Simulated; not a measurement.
# Calculated records

Simulated STM of Rh(110) with every second atom of each close-packed row removed. The cell holds 9 atoms: 9 Rh. Its edges and angles: a = 3.800 Å, b = 5.374 Å, c = 22.374 Å, α = 90.0°, β = 90.0°, γ = 90.0°. Vacuum lies along c. The calculation used plane-wave DFT, r2SCAN, built-in PAW; Tersoff-Hamann images (and 1 further level or step), with cutoff 500 eV, 16×12×1 k-mesh, Fermi-Dirac occupations, smearing width 0.05 eV, surface Rh(110) with every second atom of each close-packed row removed, biases (-0.3, -1, -2, 0.3, 1, 2) V, heights (3.5) Å in one of its runs. The work function is 4.48 eV and the filled states, sample bias -0.3 V, setpoint the mean density at 3.5 Å are corrugation 0.66 Å, highest over Rh. The filled states, sample bias -1 V, setpoint the mean density at 3.5 Å are corrugation 0.53 Å, highest over Rh. The filled states, sample bias -2 V, setpoint the mean density at 3.5 Å are corrugation 0.49 Å, highest over Rh, the empty states, sample bias +0.3 V, setpoint the mean density at 3.5 Å are corrugation 0.57 Å, highest 1.5 Å off the nearest upper atom (Rh) and the empty states, sample bias +1 V, setpoint the mean density at 3.5 Å are corrugation 0.72 Å, highest over Rh. The empty states, sample bias +2 V, setpoint the mean density at 3.5 Å are corrugation 0.73 Å, highest over Rh. It took 4 runs, 16 min in all on 4 threads of Arm Neoverse V1, shared host (the runs of this entry). The bright spots lie over Rh in the filled states and over a site between the upper atoms or, by bias and height, over Rh in the empty states, with corrugations from 0.49 to 0.73 Å. Between 3 and 5 Å the density falls as exp(−2κz) with κ from 1.01 to 1.25 Å⁻¹, so the current drops by a factor of 7.5 to 12 per ångström. The program's warnings: xc potential rough in thin density. The in-plane cell was held at the value typed in, not relaxed. Spin-orbit coupling is left out, which matters for the bands of elements this heavy.

```xyz
9
Lattice="3.8000 0.0000 0.0000 0.0000 5.3740 0.0000 0.0000 0.0000 22.3740" Properties=species:S:1:pos:R:3
Rh    0.0000    0.0000    8.5000
Rh    0.0000    2.6870    8.5000
Rh    1.9000    1.3435    9.8435
Rh    1.9000    4.0305    9.8435
Rh    0.0000    0.0000   11.1322
Rh    0.0000    2.6870   11.1605
Rh    1.9000    1.3755   12.5066
Rh    1.9000    3.9985   12.5066
Rh    0.0000    0.0000   13.6606
```

[Logs are printed without paths, hosts, clocks, repeated set-up lines and the standing remarks that a program may print on its own settings, such as how far it seeks lower states.]

[Hosts, paths, dates, database ids (printed as entryN), source tags and the programs' standing remarks are cut or masked in the printed files.]
